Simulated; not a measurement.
# SrZrO3 (001), SrO faces on SrMoO3(001): work function and capacitance, part 2 of 5

Aim: how a film of SrZrO3 (001), SrO faces changes the work function of SrMoO3(001), and how thick it looks to a field.

Plane-wave DFT, PBEsol, built-in PAW.

So far, work function, upper face (eV): step 2 (the bare metal) 3.13.

### Step 3. Film on the metal, relaxed, 22 atoms, units 1

System of this step: 1 unit of SrZrO3 (001), SrO faces on SrMoO3(001). The cell holds 22 atoms: 5 Sr, 13 O, 3 Mo and 1 Zr. Its edges and angles: a = 4.100 Å, b = 4.100 Å, c = 33.822 Å, α = 90.0°, β = 90.0°, γ = 90.0°. Regions: metal, 15 atoms (3 Sr, 9 O and 3 Mo); film, 7 atoms (2 Sr, 4 O and 1 Zr). Vacuum lies along c.

The structure is relaxed first, because levels and dipoles at a surface follow the positions of the outer atoms.

Input file input.yaml:

```yaml
crystal:
  lattice:
    - [4.1, 0.0, 0.0]
    - [0.0, 4.1, 0.0]
    - [0.0, 0.0, 33.822435347]
  atoms:
    - { symbol: Sr, position: [0.0, 0.0, 0.2660955637] }
    - { symbol: O, position: [0.5, 0.5, 0.2660955637] }
    - { symbol: Mo, position: [0.5, 0.5, 0.3232909445] }
    - { symbol: O, position: [0.0, 0.5, 0.3232909445] }
    - { symbol: O, position: [0.5, 0.0, 0.3232909445] }
    - { symbol: Sr, position: [0.0, 0.0, 0.3804863253] }
    - { symbol: O, position: [0.5, 0.5, 0.3804863253] }
    - { symbol: Mo, position: [0.5, 0.5, 0.4376817061] }
    - { symbol: O, position: [0.0, 0.5, 0.4376817061] }
    - { symbol: O, position: [0.5, 0.0, 0.4376817061] }
    - { symbol: Sr, position: [0.0, 0.0, 0.4948770869] }
    - { symbol: O, position: [0.5, 0.5, 0.4948770869] }
    - { symbol: Mo, position: [0.5, 0.5, 0.5520724677] }
    - { symbol: O, position: [0.0, 0.5, 0.5520724677] }
    - { symbol: O, position: [0.5, 0.0, 0.5520724677] }
    - { symbol: Sr, position: [0.0, 0.0, 0.6126831239] }
    - { symbol: O, position: [0.5, 0.5, 0.6126831239] }
    - { symbol: Zr, position: [0.5, 0.5, 0.6732937801] }
    - { symbol: O, position: [0.0, 0.5, 0.6732937801] }
    - { symbol: O, position: [0.5, 0.0, 0.6732937801] }
    - { symbol: Sr, position: [0.0, 0.0, 0.7339044363] }
    - { symbol: O, position: [0.5, 0.5, 0.7339044363] }
kpoints:
  mp_grid: { grid: [8, 8, 1] }
hamiltonian:
  xc: pbesol
scf:
  occupations: { method: fermi_dirac, width: 0.1 }
  convergence: { dr2_threshold: 1.0e-09 }
efield:
  axis: 3
  dipole_correction: true
  ramp_position: 0.97
  ramp_width: 0.06
relax:
  f_tol: 0.01
  max_steps: 90
  constraints: [{ sites: [0, 1, 2, 3, 4, 5, 6] }]
output:
  write_potential: true
  write_density: true
  volumetric_format: npy
```

Run with:

```console
$ dft run input.yaml --threads 4 --pin off --max-ram 12288MiB --backend cpu --events-out ev --progress --plain --runs-dir out
```

Numbers of over 12 decimals in the logs are rounded to 6 here.

Log:

```text
[...]
Crystal: 22 atoms, lattice volume = 568.555 Å³
Basis set: ecut = 420 eV, 11121 PW (Γ), exchange–correlation on 60×60×480 points (8 copies of the dense FFT grid, shifted against one another)
Bands: 113, of which v1, the nominal top of the filled ones, is band 91 counted from 1 (90 counted from 0)
Symmetry: 8 space group operations
[...]
k-points: 15 of 64
[...]
SCF iter   1: F=—  HF=-43596.772402 eV  |F-HF|=—  |Δ(HF+E_count)|=         —  Δρ=1.21e-2  dr2=1.05e0  ethr=1.77e-3  p=0.027 e·Å  D=8.44e-3 V/Å  ΔV_dip=-0.29 eV  dr2_dipole=9.51e-3  V_vac-E_F(+/−)=1.80/2.08 eV  ⟨swp⟩=12.3  Hψ=9844  notcnv=0  defer=25
[...]
SCF iter  16: F=-43596.602561 eV  HF=-43596.602561 eV  |F-HF|=7.57e-10  |Δ(HF+E_count)|=   2.33e-9  Δρ=1.14e-7  dr2=2.12e-10  ethr=1.00e-12  p=0.067 e·Å  D=2.12e-2 V/Å  ΔV_dip=-0.72 eV  dr2_dipole=1.15e-10  V_vac-E_F(+/−)=1.43/2.15 eV  ⟨swp⟩=9.1  Hψ=10212  notcnv=0
[...]
SCF 1 converged in 16 iterations: F = -43596.602561 eV  dr2 = 2.12e-10
[...]
relax step   1: F+E_penalty+E_count = -43596.60256099 eV  Δ(F+E_penalty+E_count) = +0.000e0 eV  max|allowed force component| = 1.535e0 eV/Å  Δτ_max = 0.0000 Å  (16 SCF iters, accepted)
[...]
SCF iter  13: F=-43596.853499 eV  HF=-43596.853499 eV  |F-HF|=1.53e-10  |Δ(HF+E_count)|=  8.51e-10  Δρ=1.62e-7  dr2=2.79e-10  ethr=1.00e-12  p=0.022 e·Å  D=6.99e-3 V/Å  ΔV_dip=-0.24 eV  dr2_dipole=7.75e-11  V_vac-E_F(+/−)=1.91/2.15 eV  ⟨swp⟩=9.1  Hψ=10476  notcnv=0
[...]
SCF 2 converged in 13 iterations: F = -43596.853499 eV  dr2 = 2.79e-10
relax step   2: F+E_penalty+E_count = -43596.85349886 eV  Δ(F+E_penalty+E_count) = -2.509e-1 eV  max|allowed force component| = 5.485e-1 eV/Å  Δτ_max = 0.1959 Å  (13 SCF iters, accepted)
SCF iter   1: F=—  HF=-43596.900561 eV  |F-HF|=—  |Δ(HF+E_count)|=         —  Δρ=2.71e-3  dr2=1.19e-1  ethr=5.55e-4  p=0.022 e·Å  D=6.99e-3 V/Å  ΔV_dip=-0.24 eV  dr2_dipole=2.88e-2  V_vac-E_F(+/−)=1.92/2.16 eV  ⟨swp⟩=6.3  Hψ=4008  notcnv=0  defer=59
[...]
SCF iter  12: F=-43596.896718 eV  HF=-43596.896718 eV  |F-HF|=8.73e-11  |Δ(HF+E_count)|=  8.73e-11  Δρ=1.34e-7  dr2=2.38e-10  ethr=1.00e-12  p=0.007 e·Å  D=2.24e-3 V/Å  ΔV_dip=-0.08 eV  dr2_dipole=2.86e-11  V_vac-E_F(+/−)=2.07/2.15 eV  ⟨swp⟩=8.5  Hψ=10120  notcnv=0
[...]
SCF 3 converged in 12 iterations: F = -43596.896718 eV  dr2 = 2.38e-10
relax step   3: F+E_penalty+E_count = -43596.89671835 eV  Δ(F+E_penalty+E_count) = -4.322e-2 eV  max|allowed force component| = 5.033e-1 eV/Å  Δτ_max = 0.0771 Å  (12 SCF iters, accepted)
[...]
relax step   4: F+E_penalty+E_count = -43596.91425579 eV  Δ(F+E_penalty+E_count) = -1.754e-2 eV  max|allowed force component| = 5.540e-1 eV/Å  Δτ_max = 0.0819 Å  (14 SCF iters, accepted)
[...]
relax step   5: F+E_penalty+E_count = -43596.92285551 eV  Δ(F+E_penalty+E_count) = -8.600e-3 eV  max|allowed force component| = 8.258e-2 eV/Å  Δτ_max = 0.0201 Å  (11 SCF iters, accepted)
[...]
relax step   6: F+E_penalty+E_count = -43596.92390485 eV  Δ(F+E_penalty+E_count) = -1.049e-3 eV  max|allowed force component| = 2.331e-2 eV/Å  Δτ_max = 0.0068 Å  (10 SCF iters, accepted)
[...]
relax step   7: F+E_penalty+E_count = -43596.92400806 eV  Δ(F+E_penalty+E_count) = -1.032e-4 eV  max|allowed force component| = 2.114e-2 eV/Å  Δτ_max = 0.0031 Å  (10 SCF iters, accepted)
SCF iter   1: F=—  HF=-43596.923518 eV  |F-HF|=—  |Δ(HF+E_count)|=         —  Δρ=6.82e-5  dr2=1.22e-4  ethr=1.68e-7  p=0.008 e·Å  D=2.69e-3 V/Å  ΔV_dip=-0.09 eV  dr2_dipole=3.34e-5  V_vac-E_F(+/−)=2.06/2.15 eV  ⟨swp⟩=2.1  Hψ=2993  notcnv=0  defer=62
[...]
SCF iter   9: F=-43596.924019 eV  HF=-43596.924019 eV  |F-HF|=8.08e-10  |Δ(HF+E_count)|=   1.77e-9  Δρ=2.58e-7  dr2=9.64e-10  ethr=1.00e-12  p=0.009 e·Å  D=2.88e-3 V/Å  ΔV_dip=-0.10 eV  dr2_dipole=3.89e-11  V_vac-E_F(+/−)=2.05/2.15 eV  ⟨swp⟩=7.5  Hψ=11356  notcnv=0
[...]
SCF 8 converged in 9 iterations: F = -43596.924019 eV  dr2 = 9.64e-10
relax step   8: F+E_penalty+E_count = -43596.92401856 eV  Δ(F+E_penalty+E_count) = -1.050e-5 eV  max|allowed force component| = 5.276e-3 eV/Å  Δτ_max = 0.0009 Å  (9 SCF iters, accepted)
NSCF: frozen V_eff on 15 k-points
[...]
SCF converged after 9 iterations
Free energy (F): -43596.924019 eV
[...]
Internal energy: -43596.680547 eV  (E = F + TS)
E sigma→0 (E₀):  -43596.802283 eV
Entropy (-TS):   -0.243471 eV (-11.067 meV/atom)
Fermi energy:    5.657799 eV
Dipole field:    D = 0.002875 V/Å  (p = 0.009034 e·Å, saw-weighted, corrected)
Work function:   Φ+ = 2.0522 eV   Φ− = 2.1492 eV
[...]
Vacuum region:   at the solve's end the planar-averaged density reaches 1.39e-5 e/Å³ inside the ramp window [0.9404, 0.0596] (bound 1e-5 e/Å³)
[...]
--- Forces (eV/Å), atoms counted from 1 ---
  atom   1  Sr     0.00000000     0.00000000     1.26080044
  atom   2  O      0.00000000     0.00000000    -0.88339887
  atom   3  Mo    -0.00000000     0.00000000    -0.44253691
  atom   4  O      0.00000000     0.00000000    -0.06216966
  atom   5  O     -0.00000000     0.00000000    -0.06216966
  atom   6  Sr     0.00000000     0.00000000     0.04992257
  atom   7  O      0.00000000     0.00000000     0.14044115
  atom   8  Mo     0.00000000     0.00000000     0.00019256
  atom   9  O      0.00000000     0.00000000    -0.00002908
  atom  10  O      0.00000000     0.00000000    -0.00002908
  atom  11  Sr     0.00000000     0.00000000    -0.00011169
  atom  12  O     -0.00000000     0.00000000    -0.00263779
  atom  13  Mo    -0.00000000     0.00000000    -0.00122804
  atom  14  O      0.00000000     0.00000000     0.00191326
  atom  15  O     -0.00000000     0.00000000     0.00191326
  atom  16  Sr     0.00000000     0.00000000    -0.00244892
  atom  17  O      0.00000000     0.00000000     0.00527551
  atom  18  Zr    -0.00000000     0.00000000    -0.00319392
  atom  19  O      0.00000000     0.00000000    -0.00058467
  atom  20  O      0.00000000     0.00000000    -0.00058467
  atom  21  Sr     0.00000000     0.00000000     0.00065736
  atom  22  O      0.00000000     0.00000000     0.00001001
  max |Σ_I F_I| component: 3.13e-6 eV/Å
--- Band table (eV; the first three rows and the last of 15) ---
  k-point 0: bands = [... 87 lower, 2.5927, 3.7598, 3.8361, 3.9420, 4.4391, 4.4391, 5.4664, 5.4664, ... 18 higher]
  k-point 1: bands = [... 87 lower, 2.6768, 4.1861, 4.2389, 4.3335, 4.4645, 4.6543, 5.4804, 5.4978, ... 18 higher]
  k-point 2: bands = [... 87 lower, 2.7179, 4.4860, 5.0355, 5.0753, 5.1309, 5.2435, 5.5215, 5.7814, ... 18 higher]
  k-point 14: bands = [... 87 lower, 2.7702, 6.2931, 6.2931, 6.7009, 6.7009, 6.8347, 6.9349, 7.0637, ... 18 higher]
--- Relaxed structure (8 steps of the walk, 8 accepted, 0 SCFs on fresh bases) ---
  F+E_penalty+E_count = -43596.92401856 eV   max|allowed force component| = 5.276e-3 eV/Å
  atoms:
    - { symbol: Sr, position: [0.0, 0.0, 0.2660955637] }
    - { symbol: O, position: [0.5, 0.5, 0.2660955637] }
    - { symbol: Mo, position: [0.5, 0.5, 0.3232909445] }
    - { symbol: O, position: [0.0, 0.5, 0.3232909445] }
    - { symbol: O, position: [0.5, 0.0, 0.3232909445] }
    - { symbol: Sr, position: [0.0, 0.0, 0.380486] }
    - { symbol: O, position: [0.5, 0.5, 0.380486] }
    - { symbol: Mo, position: [0.5, 0.5, 0.437640] }
    - { symbol: O, position: [0, 0.5, 0.437603] }
    - { symbol: O, position: [0.5, 0.0, 0.437603] }
    - { symbol: Sr, position: [0, 0.0, 0.494511] }
    - { symbol: O, position: [0.5, 0.5, 0.494857] }
    - { symbol: Mo, position: [0.5, 0.5, 0.552335] }
    - { symbol: O, position: [0, 0.5, 0.552446] }
    - { symbol: O, position: [0.5, 0.0, 0.552446] }
    - { symbol: Sr, position: [0, 0.0, 0.608058] }
    - { symbol: O, position: [0.5, 0.5, 0.610320] }
    - { symbol: Zr, position: [0.5, 0.5, 0.673125] }
    - { symbol: O, position: [0, 0.5, 0.671447] }
    - { symbol: O, position: [0.5, 0.0, 0.671447] }
    - { symbol: Sr, position: [0, 0.0, 0.723807] }
    - { symbol: O, position: [0.5, 0.5, 0.732935] }
```

Wall time 5.1 min (4 threads of Arm Neoverse V1, shared host); peak memory 1.9 GiB; 20 min of CPU time.

Relaxation path:

```csv
step,energy less that of the first step (eV),largest force component (eV/Å)
1,0.0000,1.5353
2,-0.2509,0.5485
3,-0.2942,0.5033
4,-0.3117,0.5540
5,-0.3203,0.0826
6,-0.3213,0.0233
7,-0.3214,0.0211
8,-0.3215,0.0053
```

Forces are held to the 8 operations that the run works with; a distortion that breaks them can't arise in this run.

The atoms that moved most (Å):

```csv
atom,dx,dy,dz,length
Sr21,0.000,0.000,-0.342,0.342
Sr16,0.000,0.000,-0.156,0.156
O17,0.000,0.000,-0.080,0.080
O20,0.000,0.000,-0.062,0.062
O19,0.000,0.000,-0.062,0.062
O22,0.000,0.000,-0.033,0.033
O15,0.000,0.000,0.013,0.013
O14,0.000,0.000,0.013,0.013
```

Numbers from this step:

```
energy at zero smearing        : -43596.8023 eV
work function, upper face      : 2.052 eV
work function, lower face      : 2.149 eV
dipole along the normal        : 0.009034 e·Å
step between the vacuum levels : -0.09693 eV
```

Running mean over 3.869 and then 4.1 Å of the planar mean; the ramp of the sawtooth is left out. The electron's electrostatic potential energy less the Fermi level by z:

```csv
z (Å),electron's electrostatic potential energy less the Fermi level (eV)
4,2.03
5,1.66
6,0.415
7,-1.34
8,-3.87
9,-6.36
10,-7.98
11,-9.07
12,-9.32
13,-9.32
14,-9.31
15,-9.29
16,-9.29
17,-9.28
18,-9.24
19,-9.04
20,-8.92
21,-8.78
22,-8.71
23,-8.30
24,-7.03
25,-5.00
26,-2.39
27,-0.144
28,1.27
29,1.98
30,2.05
```

The relaxation took 8 steps and lowered the energy by 0.32 eV; the largest force on the free atoms ends at 0.0053 eV/Å.

The work function is now 2.05 eV, -1.08 eV from the bare metal.

### Step 4. Single point, 22 atoms, units 1, field 0.1 V/Å

A sawtooth potential applies the field, turning back in the middle of the vacuum. With the dipole correction the typed value is the field outside the slab. The induced dipole is small, so the SCF threshold is tight.

Input file input.yaml:

```yaml
crystal:
  lattice:
    - [4.1, 0.0, 0.0]
    - [0.0, 4.1, 0.0]
    - [0.0, 0.0, 33.822435347]
  atoms:
    - { symbol: Sr, position: [0.0, 0.0, 0.2660955637] }
    - { symbol: O, position: [0.5, 0.5, 0.2660955637] }
    - { symbol: Mo, position: [0.5, 0.5, 0.3232909445] }
    - { symbol: O, position: [0.0, 0.5, 0.3232909445] }
    - { symbol: O, position: [0.5, 0.0, 0.3232909445] }
    - { symbol: Sr, position: [0.0, 0.0, 0.3804863253] }
    - { symbol: O, position: [0.5, 0.5, 0.3804863253] }
    - { symbol: Mo, position: [0.5, 0.5, 0.437640314] }
    - { symbol: O, position: [0.0, 0.5, 0.4376031447] }
    - { symbol: O, position: [0.5, 0.0, 0.4376031447] }
    - { symbol: Sr, position: [0.0, 0.0, 0.4945110333] }
    - { symbol: O, position: [0.5, 0.5, 0.4948567945] }
    - { symbol: Mo, position: [0.5, 0.5, 0.5523352858] }
    - { symbol: O, position: [0.0, 0.5, 0.5524460839] }
    - { symbol: O, position: [0.5, 0.0, 0.5524460839] }
    - { symbol: Sr, position: [0.0, 0.0, 0.6080582865] }
    - { symbol: O, position: [0.5, 0.5, 0.6103197299] }
    - { symbol: Zr, position: [0.5, 0.5, 0.6731247006] }
    - { symbol: O, position: [0.0, 0.5, 0.6714471452] }
    - { symbol: O, position: [0.5, 0.0, 0.6714471452] }
    - { symbol: Sr, position: [0.0, 0.0, 0.7238067419] }
    - { symbol: O, position: [0.5, 0.5, 0.7329345271] }
kpoints:
  mp_grid: { grid: [8, 8, 1] }
hamiltonian:
  xc: pbesol
scf:
  occupations: { method: fermi_dirac, width: 0.1 }
  convergence: { dr2_threshold: 1.0e-10 }
efield:
  axis: 3
  dipole_correction: true
  ramp_position: 0.97
  ramp_width: 0.06
  amplitude: 0.1
output:
  write_potential: true
  write_density: true
  volumetric_format: npy
```

Log:

```text
[...]
Crystal: 22 atoms, lattice volume = 568.555 Å³
Basis set: ecut = 420 eV, 11121 PW (Γ)
Bands: 113, of which v1, the nominal top of the filled ones, is band 91 counted from 1 (90 counted from 0)
Symmetry: 8 space group operations
[...]
k-points: 15 of 64
[...]
SCF iter   1: F=—  HF=-43625.184293 eV  |F-HF|=—  |Δ(HF+E_count)|=         —  Δρ=1.23e-1  dr2=1.58e2  ethr=3.10e-3  p=0.177 e·Å  D=5.62e-2 V/Å  ΔV_dip=-1.90 eV  dr2_dipole=3.03e1  V_vac-E_F(+/−)=6.15/4.95 eV  ⟨swp⟩=12.2  Hψ=9572  notcnv=0
[...]
SCF iter  33: F=-43596.934244 eV  HF=-43596.934244 eV  |F-HF|=1.46e-11  |Δ(HF+E_count)|=  1.24e-10  Δρ=8.69e-8  dr2=7.78e-11  ethr=1.00e-12  p=0.196 e·Å  D=6.23e-2 V/Å  ΔV_dip=-2.11 eV  dr2_dipole=4.73e-12  V_vac-E_F(+/−)=2.78/1.78 eV  ⟨swp⟩=21.4  Hψ=9752  notcnv=0
[...]
SCF 1 converged in 33 iterations: F = -43596.934244 eV  dr2 = 7.78e-11
[...]
SCF converged after 33 iterations
Free energy (F): -43596.934244 eV
[...]
Internal energy: -43596.689615 eV  (E = F + TS)
E sigma→0 (E₀):  -43596.811930 eV
Entropy (-TS):   -0.244629 eV (-11.120 meV/atom)
Fermi energy:    5.556148 eV
Dipole field:    D = 0.062335 V/Å  (p = 0.195858 e·Å, saw-weighted, corrected)
Work function:   not extracted (applied field tilts the vacuum); planar V_es + V_field profile in the machine report
[...]
--- Band table (eV; the first three rows and the last of 15) ---
  k-point 0: bands = [... 87 lower, 2.5722, 3.6581, 3.7340, 3.8405, 4.3413, 4.3413, 5.3693, 5.3693, ... 18 higher]
  k-point 1: bands = [... 87 lower, 2.6549, 4.0846, 4.1372, 4.2321, 4.3664, 4.5555, 5.3831, 5.3958, ... 18 higher]
  k-point 2: bands = [... 87 lower, 2.6962, 4.3875, 4.9341, 4.9740, 5.0296, 5.1437, 5.4236, 5.6800, ... 18 higher]
  k-point 14: bands = [... 87 lower, 2.7406, 6.1922, 6.1922, 6.6007, 6.6007, 6.7334, 6.8333, 6.9624, ... 18 higher]
```

Elapsed: 2.4 min, on 4 threads; peak memory 2.1 GiB.

Numbers from this step:

* energy at zero smearing: -43596.8119 eV
* dipole along the normal: 0.1959 e·Å

The dipole is 0.196 e·Å.

### Step 5. Atoms held, 22 atoms, units 1, field -0.1 V/Å

Edit input.yaml of step 4 so:

```diff
@@ -40,3 +40,3 @@
   ramp_width: 0.06
-  amplitude: 0.1
+  amplitude: -0.1
 output:
```

Log:

```text
[...]
Crystal: 22 atoms, lattice volume = 568.555 Å³
Basis set: ecut = 420 eV, 11121 PW (Γ)
Bands: 113, of which v1, the nominal top of the filled ones, is band 91 counted from 1 (90 counted from 0)
Symmetry: 8 space group operations
[...]
k-points: 15 of 64
[...]
SCF iter   1: F=—  HF=-43625.195178 eV  |F-HF|=—  |Δ(HF+E_count)|=         —  Δρ=1.23e-1  dr2=1.57e2  ethr=3.10e-3  p=-0.176 e·Å  D=-5.62e-2 V/Å  ΔV_dip=1.90 eV  dr2_dipole=2.91e1  V_vac-E_F(+/−)=4.92/6.14 eV  ⟨swp⟩=12.3  Hψ=9652  notcnv=0
[...]
SCF iter  24: F=-43596.932405 eV  HF=-43596.932405 eV  |F-HF|=2.76e-10  |Δ(HF+E_count)|=   2.26e-9  Δρ=7.27e-8  dr2=6.79e-11  ethr=1.00e-12  p=-0.177 e·Å  D=-5.63e-2 V/Å  ΔV_dip=1.90 eV  dr2_dipole=2.40e-13  V_vac-E_F(+/−)=1.26/2.47 eV  ⟨swp⟩=22.8  Hψ=10528  notcnv=0
SCF 1 converged in 24 iterations: F = -43596.932405 eV  dr2 = 6.79e-11
[...]
SCF converged after 24 iterations
Free energy (F): -43596.932405 eV
[...]
Internal energy: -43596.690282 eV  (E = F + TS)
E sigma→0 (E₀):  -43596.811344 eV
Entropy (-TS):   -0.242123 eV (-11.006 meV/atom)
Fermi energy:    5.756363 eV
Dipole field:    D = -0.056317 V/Å  (p = -0.176951 e·Å, saw-weighted, corrected)
Work function:   not extracted (applied field tilts the vacuum); planar V_es + V_field profile in the machine report
[...]
--- Band table (eV; the first three rows and the last of 15) ---
  k-point 0: bands = [... 87 lower, 2.6138, 3.8583, 3.9350, 4.0404, 4.5337, 4.5337, 5.5603, 5.5603, ... 18 higher]
  k-point 1: bands = [... 87 lower, 2.6988, 4.2844, 4.3375, 4.4318, 4.5593, 4.7499, 5.5745, 5.5960, ... 18 higher]
  k-point 2: bands = [... 87 lower, 2.7392, 4.5813, 5.1338, 5.1735, 5.2292, 5.3402, 5.6161, 5.8796, ... 18 higher]
  k-point 14: bands = [... 87 lower, 2.8023, 6.3907, 6.3907, 6.7980, 6.7980, 6.9327, 7.0334, 7.1619, ... 18 higher]
```

It took 2 min on 4 threads; peak memory 2.1 GiB; 8 min of CPU time.

This step gave:

| Item | Value |
| --- | --- |
| energy at zero smearing | -43596.8113 eV |
| dipole along the normal | -0.1770 e·Å |

The dipole is -0.177 e·Å.

(Part 2 of 5 ends here.)

[Logs are printed without paths, hosts, clocks, repeated set-up lines and the standing remarks that a program may print on its own settings, such as how far it seeks lower states.]

[Hosts, paths, dates, database ids (printed as entryN), source tags and the programs' standing remarks are cut or masked in the printed files.]

[Maps of the electrostatic potential energy from the program leave out the sawtooth potential of an applied field or a dipole correction, so their vacuum need not be flat; planar profiles and work functions include it.]
